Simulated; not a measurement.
# Ti(0001) + 3 layers Ag(111) / 5.0 Å vacuum / Ti(0001) under bias

Wanted: I(V), the biased transmission and the potential profile of Ti(0001) + 3 layers Ag(111) / 5.0 Å vacuum / Ti(0001).

Calculated with an electronic-structure code; plane-wave DFT, PBE, PAW files; density and current solved under bias between two reservoirs (Landauer), atoms on ideal sites; PAW set soft_1.

The cell holds 25 atoms: 22 Ti and 3 Ag. Its edges and angles: a = 2.950 Å, b = 2.950 Å, c = 72.690 Å, α = 90.0°, β = 90.0°, γ = 120.0°. It derives from Ti and Ag. Regions: left lead, 14 atoms (11 Ti and 3 Ag); right lead, 11 atoms (11 Ti). Vacuum lies along c.

```json
{"conductance at 0 V": "3.9e13 S/m²", "current density at -1 V": "-5.00e13 A/m²", "current density at -0.5 V": "-8.54e12 A/m²", "current density at 0.5 V": "7.34e12 A/m²", "current density at 1 V": "3.60e13 A/m²", "voltage drop at 1 V": "0.952 V"}
```

**Reading.** The junction passes 3.6e13 A/m² at 1 V and has a conductance of 3.9e13 S/m² at 0 V. With 0.038 G0 per surface cell the junction is in the tunnelling regime. 95.2 % of the bias falls between the cuts in the two leads at 1 V, the rest at the reservoirs. From 0.5 to 1 V in size, I/V changes by a factor of 2.5 on the positive branch (superlinear) and 2.9 on the negative one (superlinear). The conductance at 0 V is 2.7 times I/V at 0.5 V: the 0 V transmission averaged over ±0.25 eV is 0.040; the step from there to 0.014 is the change of the transmission under bias. The leads' potential fails to repeat by up to 56 meV, more than the few hundredths of an eV wanted. On every other k-point the current differs by up to 34 % (at -0.5 V), so the mesh isn't converged. Ag(111) is stretched by 2.1 % in plane to fit Ti(0001), at its own atomic volume.

**Question.** Which input and command would start the first run of this session?

A: The input that was run:

Input file input.yaml:

```yaml
crystal:
  lattice:
    - [2.95, 0.0, 0.0]
    - [-1.475, 2.5547749412, 0.0]
    - [0.0, 0.0, 72.689516532]
  atoms:
    - { symbol: Ti, position: [0.3333333333, 0.6666666667, 0.0962999939] }
    - { symbol: Ti, position: [0.6666666667, 0.3333333333, 0.1285329776] }
    - { symbol: Ti, position: [0.3333333333, 0.6666666667, 0.1607659613] }
    - { symbol: Ti, position: [0.6666666667, 0.3333333333, 0.192998945] }
    - { symbol: Ti, position: [0.3333333333, 0.6666666667, 0.2252319286] }
    - { symbol: Ti, position: [0.6666666667, 0.3333333333, 0.2574649123] }
    - { symbol: Ti, position: [0.3333333333, 0.6666666667, 0.289697896] }
    - { symbol: Ti, position: [0.6666666667, 0.3333333333, 0.3219308797] }
    - { symbol: Ti, position: [0.3333333333, 0.6666666667, 0.3541638633] }
    - { symbol: Ti, position: [0.6666666667, 0.3333333333, 0.386396847] }
    - { symbol: Ti, position: [0.3333333333, 0.6666666667, 0.4186298307] }
    - { symbol: Ag, position: [0.6666666667, 0.3333333333, 0.4503139499] }
    - { symbol: Ag, position: [0.0, 0.0, 0.4814492046] }
    - { symbol: Ag, position: [0.3333333333, 0.6666666667, 0.5125844594] }
    - { symbol: Ti, position: [0.6666666667, 0.3333333333, 0.5813701693] }
    - { symbol: Ti, position: [0.3333333333, 0.6666666667, 0.613603153] }
    - { symbol: Ti, position: [0.6666666667, 0.3333333333, 0.6458361367] }
    - { symbol: Ti, position: [0.3333333333, 0.6666666667, 0.6780691203] }
    - { symbol: Ti, position: [0.6666666667, 0.3333333333, 0.710302104] }
    - { symbol: Ti, position: [0.3333333333, 0.6666666667, 0.7425350877] }
    - { symbol: Ti, position: [0.6666666667, 0.3333333333, 0.7747680714] }
    - { symbol: Ti, position: [0.3333333333, 0.6666666667, 0.807001055] }
    - { symbol: Ti, position: [0.6666666667, 0.3333333333, 0.8392340387] }
    - { symbol: Ti, position: [0.3333333333, 0.6666666667, 0.8714670224] }
    - { symbol: Ti, position: [0.6666666667, 0.3333333333, 0.9037000061] }
kpoints:
  mp_grid: { grid: [8, 8, 1] }
hamiltonian:
  xc: pbe
  pseudopotentials: { kind: paw, paw: { folder: soft_1 } }
scf:
  occupations: { method: fermi_dirac, width: 0.1 }
  max_iter: 80
output:
  current_voltage:
    leads: [[4, 6], [18, 20]]
    bias: [0.5, -0.5, 1.0, -1.0]
    kmesh: [16, 16]
    de: 0.036
    electrode_ends: [13, 14]
  write_potential: true
  write_density: true
  volumetric_format: npy
  elf: true
```

Command:

```bash
dft run input.yaml --threads 4 --pin off --max-ram 15360MiB --backend cpu --events-out ev --progress --plain --runs-dir out
```

Measured cost of a run of the study that this comes from (SCF and current under bias, PBE, Ti22Ag3, 25 atoms, k-mesh 8×8×1, cutoff 420 eV): 29 min on 4 threads of Arm Neoverse V1, shared host.

[Logs are printed without paths, hosts, clocks, repeated set-up lines and the standing remarks that a program may print on its own settings, such as how far it seeks lower states.]

[Hosts, paths, dates, database ids (printed as entryN), source tags and the programs' standing remarks are cut or masked in the printed files.]
